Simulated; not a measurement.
# B on Sr(100): change of the work function, part 2 of 5

Wanted: Δφ(θ) for B/Sr(100), starting from the hollow site.

Plane-wave DFT, PBE, built-in PAW (the session's first sound run).

So far, work function, upper face (eV): step 2 (the clean slab) 2.55.

### Step 3. The covered slab, k-mesh 3×3×1, coverage 0.111 ML

System of this step: Sr36B (B/Sr(100)). The cell holds 37 atoms: 36 Sr and 1 B. Cell: a = 12.898 Å, b = 12.898 Å, c = 27.486 Å, α = 90.0°, β = 90.0°, γ = 90.0°. Vacuum lies along c.

The clean slab as it ended is repeated in the plane and the adsorbate is set on one face; the cell's size fixes the coverage, and the k-mesh shrinks with it to keep the sampling density about even. Adsorbate and upper layers relax, since the dipole depends on the height.

File input.yaml:

```yaml
crystal:
  lattice:
    - [12.8976276888, 0.0, 0.0]
    - [0.0, 12.8976276888, 0.0]
    - [0.0, 0.0, 27.4857582605]
  atoms:
    - { symbol: Sr, position: [0.1666666667, 0.1666666667, 0.3274423036] }
    - { symbol: Sr, position: [0.0, 0.0, 0.4380450372] }
    - { symbol: Sr, position: [0.1666666667, 0.1666666667, 0.5473354321] }
    - { symbol: Sr, position: [0.0, 0.0, 0.6543664574] }
    - { symbol: Sr, position: [0.1666666667, 0.5, 0.3274423036] }
    - { symbol: Sr, position: [0.0, 0.3333333333, 0.4380450372] }
    - { symbol: Sr, position: [0.1666666667, 0.5, 0.5473354321] }
    - { symbol: Sr, position: [0.0, 0.3333333333, 0.6543664574] }
    - { symbol: Sr, position: [0.1666666667, 0.8333333333, 0.3274423036] }
    - { symbol: Sr, position: [0.0, 0.6666666667, 0.4380450372] }
    - { symbol: Sr, position: [0.1666666667, 0.8333333333, 0.5473354321] }
    - { symbol: Sr, position: [0.0, 0.6666666667, 0.6543664574] }
    - { symbol: Sr, position: [0.5, 0.1666666667, 0.3274423036] }
    - { symbol: Sr, position: [0.3333333333, 0.0, 0.4380450372] }
    - { symbol: Sr, position: [0.5, 0.1666666667, 0.5473354321] }
    - { symbol: Sr, position: [0.3333333333, 0.0, 0.6543664574] }
    - { symbol: Sr, position: [0.5, 0.5, 0.3274423036] }
    - { symbol: Sr, position: [0.3333333333, 0.3333333333, 0.4380450372] }
    - { symbol: Sr, position: [0.5, 0.5, 0.5473354321] }
    - { symbol: Sr, position: [0.3333333333, 0.3333333333, 0.6543664574] }
    - { symbol: Sr, position: [0.5, 0.8333333333, 0.3274423036] }
    - { symbol: Sr, position: [0.3333333333, 0.6666666667, 0.4380450372] }
    - { symbol: Sr, position: [0.5, 0.8333333333, 0.5473354321] }
    - { symbol: Sr, position: [0.3333333333, 0.6666666667, 0.6543664574] }
    - { symbol: Sr, position: [0.8333333333, 0.1666666667, 0.3274423036] }
    - { symbol: Sr, position: [0.6666666667, 0.0, 0.4380450372] }
    - { symbol: Sr, position: [0.8333333333, 0.1666666667, 0.5473354321] }
    - { symbol: Sr, position: [0.6666666667, 0.0, 0.6543664574] }
    - { symbol: Sr, position: [0.8333333333, 0.5, 0.3274423036] }
    - { symbol: Sr, position: [0.6666666667, 0.3333333333, 0.4380450372] }
    - { symbol: Sr, position: [0.8333333333, 0.5, 0.5473354321] }
    - { symbol: Sr, position: [0.6666666667, 0.3333333333, 0.6543664574] }
    - { symbol: Sr, position: [0.8333333333, 0.8333333333, 0.3274423036] }
    - { symbol: Sr, position: [0.6666666667, 0.6666666667, 0.4380450372] }
    - { symbol: Sr, position: [0.8333333333, 0.8333333333, 0.5473354321] }
    - { symbol: Sr, position: [0.6666666667, 0.6666666667, 0.6543664574] }
    - { symbol: B, position: [0.1666666667, 0.1666666667, 0.6725576964] }
kpoints:
  mp_grid: { grid: [3, 3, 1] }
hamiltonian:
  xc: pbe
scf:
  occupations: { method: fermi_dirac, width: 0.1 }
  convergence: { dr2_threshold: 1.0e-08 }
efield:
  axis: 3
  dipole_correction: true
  ramp_position: 0.97
  ramp_width: 0.06
relax:
  f_tol: 0.02
  max_steps: 60
  constraints:
    - { sites: [0, 1, 4, 5, 8, 9, 12, 13, 16, 17, 20, 21, 24, 25, 28, 29, 32, 33] }
output:
  bader: true
  write_potential: true
  write_density: true
  volumetric_format: npy
```

Launch:

```
> dft run input.yaml --threads 8 --pin off --max-ram 12288MiB --backend cpu --events-out ev --progress --plain --runs-dir out
```

Numbers of over 12 decimals in the logs are rounded to 6 here.

What it wrote:

```text
[...]
Crystal: 37 atoms, lattice volume = 4572.223 Å³
Basis set: ecut = 420 eV, 89347 PW (Γ), exchange–correlation on 180×180×384 points (8 copies of the dense FFT grid, shifted against one another)
Bands: 219, of which v1, the nominal top of the filled ones, is band 182 counted from 1 (181 counted from 0)
Symmetry: 8 space group operations
[...]
k-points: 3 of 9
[...]
SCF iter   1: F=—  HF=-127739.863048 eV  |F-HF|=—  |Δ(HF+E_count)|=         —  Δρ=3.48e-3  dr2=1.41e1  ethr=1.77e-3  p=-0.132 e·Å  D=-5.24e-3 V/Å  ΔV_dip=0.14 eV  dr2_dipole=3.44e-2  V_vac-E_F(+/−)=2.48/2.34 eV  ⟨swp⟩=25.0  Hψ=4154  notcnv=0
[...]
SCF iter  12: F=-127739.217577 eV  HF=-127739.217577 eV  |F-HF|=5.09e-10  |Δ(HF+E_count)|=  1.89e-10  Δρ=1.07e-7  dr2=7.08e-10  ethr=2.75e-12  p=-0.119 e·Å  D=-4.73e-3 V/Å  ΔV_dip=0.13 eV  dr2_dipole=3.95e-12  V_vac-E_F(+/−)=2.69/2.56 eV  ⟨swp⟩=12.0  Hψ=4562  notcnv=0
SCF 1 converged in 12 iterations: F = -127739.217577 eV  dr2 = 7.08e-10
[...]
relax step   1: F+E_penalty+E_count = -127739.21757663 eV  Δ(F+E_penalty+E_count) = +0.000e0 eV  max|allowed force component| = 1.013e0 eV/Å  Δτ_max = 0.0000 Å  (12 SCF iters, accepted)
[...]
SCF iter   1: F=—  HF=-127739.773742 eV  |F-HF|=—  |Δ(HF+E_count)|=         —  Δρ=2.64e-3  dr2=2.43e0  ethr=4.84e-4  p=-0.119 e·Å  D=-4.73e-3 V/Å  ΔV_dip=0.13 eV  dr2_dipole=1.84e-1  V_vac-E_F(+/−)=2.70/2.57 eV  ⟨swp⟩=1.0  Hψ=2088  notcnv=0
[...]
eigensolver tolerance schedule calibrated: the retry pair's looser diagonalisation under-reported the residual by θ = 0.28 (0.34/decade); ethr = c·dr2/N_el runs at the constant in force after the calibration composes with the one it found (an armed cap, an earlier calibration), c = 8.5e-3
[...]
SCF iter   2: F=—  HF=-127739.623922 eV  |F-HF|=—  |Δ(HF+E_count)|=   1.50e-1  Δρ=7.57e-4  dr2=9.16e-2  ethr=5.71e-5  p=-0.111 e·Å  D=-4.39e-3 V/Å  ΔV_dip=0.12 eV  dr2_dipole=6.67e-5  V_vac-E_F(+/−)=2.68/2.56 eV  ⟨swp⟩=3.0  Hψ=916  notcnv=0
[...]
SCF iter   9: F=-127739.625040 eV  HF=-127739.625040 eV  |F-HF|=1.56e-9  |Δ(HF+E_count)|=   8.70e-9  Δρ=2.69e-7  dr2=7.18e-9  ethr=1.00e-12  p=-0.090 e·Å  D=-3.56e-3 V/Å  ΔV_dip=0.10 eV  dr2_dipole=8.78e-11  V_vac-E_F(+/−)=2.66/2.56 eV  ⟨swp⟩=19.3  Hψ=8629  notcnv=0
SCF 2 converged in 9 iterations: F = -127739.625040 eV  dr2 = 7.18e-9
[...]
relax step   2: F+E_penalty+E_count = -127739.62504021 eV  Δ(F+E_penalty+E_count) = -4.075e-1 eV  max|allowed force component| = 8.714e-1 eV/Å  Δτ_max = 0.1949 Å  (9 SCF iters, accepted)
[...]
SCF iter  10: F=-127739.918106 eV  HF=-127739.918106 eV  |F-HF|=7.28e-11  |Δ(HF+E_count)|=   3.11e-9  Δρ=6.14e-8  dr2=4.33e-10  ethr=1.00e-12  p=-0.062 e·Å  D=-2.43e-3 V/Å  ΔV_dip=0.07 eV  dr2_dipole=6.19e-15  V_vac-E_F(+/−)=2.62/2.56 eV  ⟨swp⟩=13.0  Hψ=4671  notcnv=0
SCF 3 converged in 10 iterations: F = -127739.918106 eV  dr2 = 4.33e-10
relax step   3: F+E_penalty+E_count = -127739.91810558 eV  Δ(F+E_penalty+E_count) = -2.931e-1 eV  max|allowed force component| = 5.460e-1 eV/Å  Δτ_max = 0.1950 Å  (10 SCF iters, accepted)
[...]
relax step   4: F+E_penalty+E_count = -127740.01521103 eV  Δ(F+E_penalty+E_count) = -9.711e-2 eV  max|allowed force component| = 2.200e-1 eV/Å  Δτ_max = 0.1990 Å  (9 SCF iters, accepted)
[...]
relax step   5: F+E_penalty+E_count = -127740.03496518 eV  Δ(F+E_penalty+E_count) = -1.975e-2 eV  max|allowed force component| = 2.755e-2 eV/Å  Δτ_max = 0.1539 Å  (10 SCF iters, accepted)
SCF iter   1: F=—  HF=-127740.037111 eV  |F-HF|=—  |Δ(HF+E_count)|=         —  Δρ=1.72e-4  dr2=1.59e-2  ethr=2.09e-5  p=-0.029 e·Å  D=-1.16e-3 V/Å  ΔV_dip=0.03 eV  dr2_dipole=1.74e-3  V_vac-E_F(+/−)=2.59/2.56 eV  ⟨swp⟩=25.0  Hψ=1510  notcnv=0
[...]
SCF iter   7: F=-127740.036317 eV  HF=-127740.036317 eV  |F-HF|=1.02e-10  |Δ(HF+E_count)|=   2.62e-8  Δρ=2.34e-7  dr2=5.61e-9  ethr=2.75e-12  p=-0.030 e·Å  D=-1.20e-3 V/Å  ΔV_dip=0.03 eV  dr2_dipole=1.83e-10  V_vac-E_F(+/−)=2.59/2.56 eV  ⟨swp⟩=22.0  Hψ=8258  notcnv=0
SCF 6 converged in 7 iterations: F = -127740.036317 eV  dr2 = 5.61e-9
relax step   6: F+E_penalty+E_count = -127740.03631734 eV  Δ(F+E_penalty+E_count) = -1.352e-3 eV  max|allowed force component| = 5.913e-3 eV/Å  Δτ_max = 0.0198 Å  (7 SCF iters, accepted)
NSCF: frozen V_eff on 3 k-points
[...]
SCF converged after 7 iterations
Free energy (F): -127740.036317 eV
[...]
Internal energy: -127738.386130 eV  (E = F + TS)
E sigma→0 (E₀):  -127739.211224 eV
Entropy (-TS):   -1.650187 eV (-44.600 meV/atom)
Fermi energy:    0.828553 eV
Dipole field:    D = -0.001199 V/Å  (p = -0.030292 e·Å, saw-weighted, corrected)
Work function:   Φ+ = 2.5903 eV   Φ− = 2.5573 eV
[...]
--- Forces (eV/Å), atoms counted from 1 ---
  atom   1  Sr    -0.00000000     0.00000000     0.08294405
  atom   2  Sr    -0.01131755    -0.01131755    -0.10324963
  atom   3  Sr    -0.00000000     0.00000000     0.00591272
  atom   4  Sr    -0.00099748    -0.00099748    -0.00155364
  atom   5  Sr     0.00000000     0.00146086     0.07708460
  atom   6  Sr    -0.01131755     0.01131755    -0.10324963
  atom   7  Sr     0.00000000    -0.00004393     0.00064534
  atom   8  Sr    -0.00099748     0.00099748    -0.00155364
  atom   9  Sr     0.00000000    -0.00146086     0.07708460
  atom  10  Sr    -0.00305184     0.00000000    -0.06495034
  atom  11  Sr     0.00000000     0.00004393     0.00064534
  atom  12  Sr     0.00263175     0.00000000    -0.00011695
  atom  13  Sr     0.00146086     0.00000000     0.07708460
  atom  14  Sr     0.01131755    -0.01131755    -0.10324963
  atom  15  Sr    -0.00004393     0.00000000     0.00064534
  atom  16  Sr     0.00099748    -0.00099748    -0.00155364
  atom  17  Sr     0.00092592     0.00092592     0.07788627
  atom  18  Sr     0.01131755     0.01131755    -0.10324963
  atom  19  Sr    -0.00461675    -0.00461675     0.00434653
  atom  20  Sr     0.00099748     0.00099748    -0.00155364
  atom  21  Sr     0.00092592    -0.00092592     0.07788627
  atom  22  Sr     0.00305184     0.00000000    -0.06495034
  atom  23  Sr    -0.00461675     0.00461675     0.00434653
  atom  24  Sr    -0.00263175     0.00000000    -0.00011695
  atom  25  Sr    -0.00146086     0.00000000     0.07708460
  atom  26  Sr     0.00000000    -0.00305184    -0.06495034
  atom  27  Sr     0.00004393     0.00000000     0.00064534
  atom  28  Sr     0.00000000     0.00263175    -0.00011695
  atom  29  Sr    -0.00092592     0.00092592     0.07788627
  atom  30  Sr     0.00000000     0.00305184    -0.06495034
  atom  31  Sr     0.00461675    -0.00461675     0.00434653
  atom  32  Sr     0.00000000    -0.00263175    -0.00011695
  atom  33  Sr    -0.00092592    -0.00092592     0.07788627
  atom  34  Sr    -0.00000000     0.00000000    -0.05027036
  atom  35  Sr     0.00461675     0.00461675     0.00434653
  atom  36  Sr     0.00000000     0.00000000    -0.00121850
  atom  37  B      0.00000000     0.00000000     0.00227840
  max |Σ_I F_I| component: 1.51e-5 eV/Å
--- Band table (eV) ---
  k-point 0: bands = [... 178 lower, 0.8164, 0.8365, 0.8555, 0.8555, 0.8602, 0.8725, 0.8977, 0.9005, ... 33 higher]
  k-point 1: bands = [... 178 lower, 0.8263, 0.8282, 0.8841, 0.8916, 0.9004, 0.9007, 0.9154, 0.9295, ... 33 higher]
  k-point 2: bands = [... 178 lower, 0.6026, 0.7358, 0.7963, 0.8914, 0.8925, 0.9010, 0.9013, 0.9410, ... 33 higher]
--- Relaxed structure (6 steps of the walk, 6 accepted, 0 SCFs on fresh bases) ---
  F+E_penalty+E_count = -127740.03631734 eV   max|allowed force component| = 5.913e-3 eV/Å
  atoms:
    - { symbol: Sr, position: [0.166667, 0.166667, 0.3274423036] }
    - { symbol: Sr, position: [1.6666659794015235e-11, 1.6666659794015235e-11, 0.4380450372] }
    - { symbol: Sr, position: [0.166667, 0.166667, 0.547754] }
    - { symbol: Sr, position: [0.013571, 0.013571, 0.656777] }
    - { symbol: Sr, position: [0.166667, 0.500000, 0.3274423036] }
    - { symbol: Sr, position: [1.6666659794015235e-11, 0.333333, 0.4380450372] }
    - { symbol: Sr, position: [0.166667, 0.500866, 0.547527] }
    - { symbol: Sr, position: [0.013571, 0.319762, 0.656777] }
    - { symbol: Sr, position: [0.166667, 0.833333, 0.3274423036] }
    - { symbol: Sr, position: [1.6666659794015235e-11, 0.666667, 0.4380450372] }
    - { symbol: Sr, position: [0.166667, 0.832467, 0.547527] }
    - { symbol: Sr, position: [-0.000198365, 0.666667, 0.655179] }
    - { symbol: Sr, position: [0.500000, 0.166667, 0.3274423036] }
    - { symbol: Sr, position: [0.333333, 1.6666659794015235e-11, 0.4380450372] }
    - { symbol: Sr, position: [0.500866, 0.166667, 0.547527] }
    - { symbol: Sr, position: [0.319762, 0.013571, 0.656777] }
    - { symbol: Sr, position: [0.500000, 0.500000, 0.3274423036] }
    - { symbol: Sr, position: [0.333333, 0.333333, 0.4380450372] }
    - { symbol: Sr, position: [0.498871, 0.498871, 0.547961] }
    - { symbol: Sr, position: [0.319762, 0.319762, 0.656777] }
    - { symbol: Sr, position: [0.500000, 0.833333, 0.3274423036] }
    - { symbol: Sr, position: [0.333333, 0.666667, 0.4380450372] }
    - { symbol: Sr, position: [0.498871, 0.834463, 0.547961] }
    - { symbol: Sr, position: [0.333532, 0.666667, 0.655179] }
    - { symbol: Sr, position: [0.833333, 0.166667, 0.3274423036] }
    - { symbol: Sr, position: [0.666667, 1.6666659794015235e-11, 0.4380450372] }
    - { symbol: Sr, position: [0.832467, 0.166667, 0.547527] }
    - { symbol: Sr, position: [0.666667, -0.000198365, 0.655179] }
    - { symbol: Sr, position: [0.833333, 0.500000, 0.3274423036] }
    - { symbol: Sr, position: [0.666667, 0.333333, 0.4380450372] }
    - { symbol: Sr, position: [0.834463, 0.498871, 0.547961] }
    - { symbol: Sr, position: [0.666667, 0.333532, 0.655179] }
    - { symbol: Sr, position: [0.833333, 0.833333, 0.3274423036] }
    - { symbol: Sr, position: [0.666667, 0.666667, 0.4380450372] }
    - { symbol: Sr, position: [0.834463, 0.834463, 0.547961] }
    - { symbol: Sr, position: [0.666667, 0.666667, 0.653448] }
    - { symbol: B, position: [0.166667, 0.166667, 0.646974] }
--- Bader charges: 37 sites ---
  site symbol  charge [e]  shift [e]
     0     Sr     -0.1622     0.0000
     1     Sr      0.1014     0.0000
     2     Sr      0.7420     0.0000
     3     Sr      0.6078     0.0000
     4     Sr     -0.1487     0.0000
     5     Sr      0.1014     0.0000
     6     Sr      0.0279     0.0000
     7     Sr      0.6078     0.0000
     8     Sr     -0.1487     0.0000
     9     Sr      0.1599     0.0000
    10     Sr      0.0279     0.0000
    11     Sr     -0.2579     0.0000
    12     Sr     -0.1487     0.0000
    13     Sr      0.1014     0.0000
    14     Sr      0.0279     0.0000
    15     Sr      0.6078     0.0000
    16     Sr     -0.1498     0.0000
    17     Sr      0.1014     0.0000
    18     Sr      0.1284     0.0000
    19     Sr      0.6078     0.0000
    20     Sr     -0.1498     0.0000
    21     Sr      0.1599     0.0000
    22     Sr      0.1284     0.0000
    23     Sr     -0.2579     0.0000
    24     Sr     -0.1487     0.0000
    25     Sr      0.1599     0.0000
    26     Sr      0.0279     0.0000
    27     Sr     -0.2579     0.0000
    28     Sr     -0.1498     0.0000
    29     Sr      0.1599     0.0000
    30     Sr      0.1284     0.0000
    31     Sr     -0.2579     0.0000
    32     Sr     -0.1498     0.0000
    33     Sr      0.1681     0.0000
    34     Sr      0.1284     0.0000
    35     Sr     -0.2292     0.0000
    36      B     -2.3948     0.0000
  estimated error of the sums over rays = 6.6e-4 e
```

Wall time 8.5 min (8 threads of Arm Neoverse V2, shared host); peak memory 9.3 GiB; 66 min of CPU time.

Relaxation path:

```csv
step,energy less that of the first step (eV),largest force component (eV/Å)
1,0.0000,1.0125
2,-0.4075,0.8714
3,-0.7005,0.5460
4,-0.7976,0.2200
5,-0.8174,0.0276
6,-0.8187,0.0059
```

The run keeps the 8 symmetry operations that it works with, so distortions that break them were not tested.

The atoms that moved most (Å):

```csv
atom,dx,dy,dz,length
B37,0.000,0.000,-0.703,0.703
Sr20,-0.175,-0.175,0.066,0.256
Sr16,-0.175,0.175,0.066,0.256
Sr8,0.175,-0.175,0.066,0.256
Sr4,0.175,0.175,0.066,0.256
Sr19,-0.015,-0.015,0.017,0.027
Sr31,0.015,-0.015,0.017,0.027
Sr23,-0.015,0.015,0.017,0.027
```

Final coordinates:

```xyz
37
Lattice="12.8976 0.0000 0.0000 0.0000 12.8976 0.0000 0.0000 0.0000 27.4858" Properties=species:S:1:pos:R:3
Sr    2.1496    2.1496    9.0000
Sr    0.0000    0.0000   12.0400
Sr    2.1496    2.1496   15.0554
Sr    0.1750    0.1750   18.0520
Sr    2.1496    6.4488    9.0000
Sr    0.0000    4.2992   12.0400
Sr    2.1496    6.4600   15.0492
Sr    0.1750    4.1242   18.0520
Sr    2.1496   10.7480    9.0000
Sr    0.0000    8.5984   12.0400
Sr    2.1496   10.7368   15.0492
Sr   -0.0026    8.5984   18.0081
Sr    6.4488    2.1496    9.0000
Sr    4.2992    0.0000   12.0400
Sr    6.4600    2.1496   15.0492
Sr    4.1242    0.1750   18.0520
Sr    6.4488    6.4488    9.0000
Sr    4.2992    4.2992   12.0400
Sr    6.4342    6.4342   15.0611
Sr    4.1242    4.1242   18.0520
Sr    6.4488   10.7480    9.0000
Sr    4.2992    8.5984   12.0400
Sr    6.4342   10.7626   15.0611
Sr    4.3018    8.5984   18.0081
Sr   10.7480    2.1496    9.0000
Sr    8.5984    0.0000   12.0400
Sr   10.7368    2.1496   15.0492
Sr    8.5984   -0.0026   18.0081
Sr   10.7480    6.4488    9.0000
Sr    8.5984    4.2992   12.0400
Sr   10.7626    6.4342   15.0611
Sr    8.5984    4.3018   18.0081
Sr   10.7480   10.7480    9.0000
Sr    8.5984    8.5984   12.0400
Sr   10.7626   10.7626   15.0611
Sr    8.5984    8.5984   17.9605
B     2.1496    2.1496   17.7826
```

Numbers from this step:

```
energy at zero smearing        : -127739.2112 eV
work function, upper face      : 2.590 eV
work function, lower face      : 2.557 eV
dipole along the normal        : -0.03029 e·Å
step between the vacuum levels : 0.03295 eV
```

Running mean over 3.04 Å of the planar mean; the ramp of the sawtooth is left out. Table of electron's electrostatic potential energy less the Fermi level by z:

z (Å), electron's electrostatic potential energy less the Fermi level (eV) and a bar from the least value:
```
      3.5       2.55 ##############################
      4.0       2.55 ##############################
      4.5       2.54 ##############################
      5.0       2.50 ##############################
      5.5       2.42 #############################
      6.0       2.25 #############################
      6.5       1.85 ###########################
      7.0       0.91 #######################
      7.5      -1.20 ##############
      8.0      -3.18 #####
      8.5      -3.94 ##
      9.0      -4.13 #
      9.5      -4.10 #
     10.0      -4.02 #
     10.5      -3.95 ##
     11.0      -3.90 ##
     11.5      -3.88 ##
     12.0      -3.89 ##
     12.5      -3.91 ##
     13.0      -3.96 ##
     13.5      -4.02 #
     14.0      -3.98 #
     14.5      -3.91 ##
     15.0      -3.89 ##
     15.5      -3.91 ##
     16.0      -4.06 #
     16.5      -4.31 
     17.0      -4.26 
     17.5      -4.18 #
     18.0      -4.15 #
     18.5      -3.96 ##
     19.0      -3.22 #####
     19.5      -1.24 #############
     20.0       0.91 #######################
     20.5       1.89 ###########################
     21.0       2.28 #############################
     21.5       2.46 #############################
     22.0       2.54 ##############################
     22.5       2.57 ##############################
     23.0       2.58 ##############################
     23.5       2.59 ##############################
     24.0       2.59 ##############################
```

The relaxation took 6 steps and lowered the energy by 0.82 eV; the largest force on the free atoms ends at 0.0059 eV/Å.

The covered face has 2.59 eV, +0.04 eV against the clean one; the bare back face has moved by -0.01 eV, a measure of how thin the slab is. The added atoms end 0.3 Å under the highest substrate atom on average, so this is no overlayer any more.

[end of part 2 of 5]

[Logs are printed without paths, hosts, clocks, repeated set-up lines and the standing remarks that a program may print on its own settings, such as how far it seeks lower states.]

[Hosts, paths, dates, database ids (printed as entryN), source tags and the programs' standing remarks are cut or masked in the printed files.]

[Maps of the electrostatic potential energy from the program leave out the sawtooth potential of an applied field or a dipole correction, so their vacuum need not be flat; planar profiles and work functions include it.]
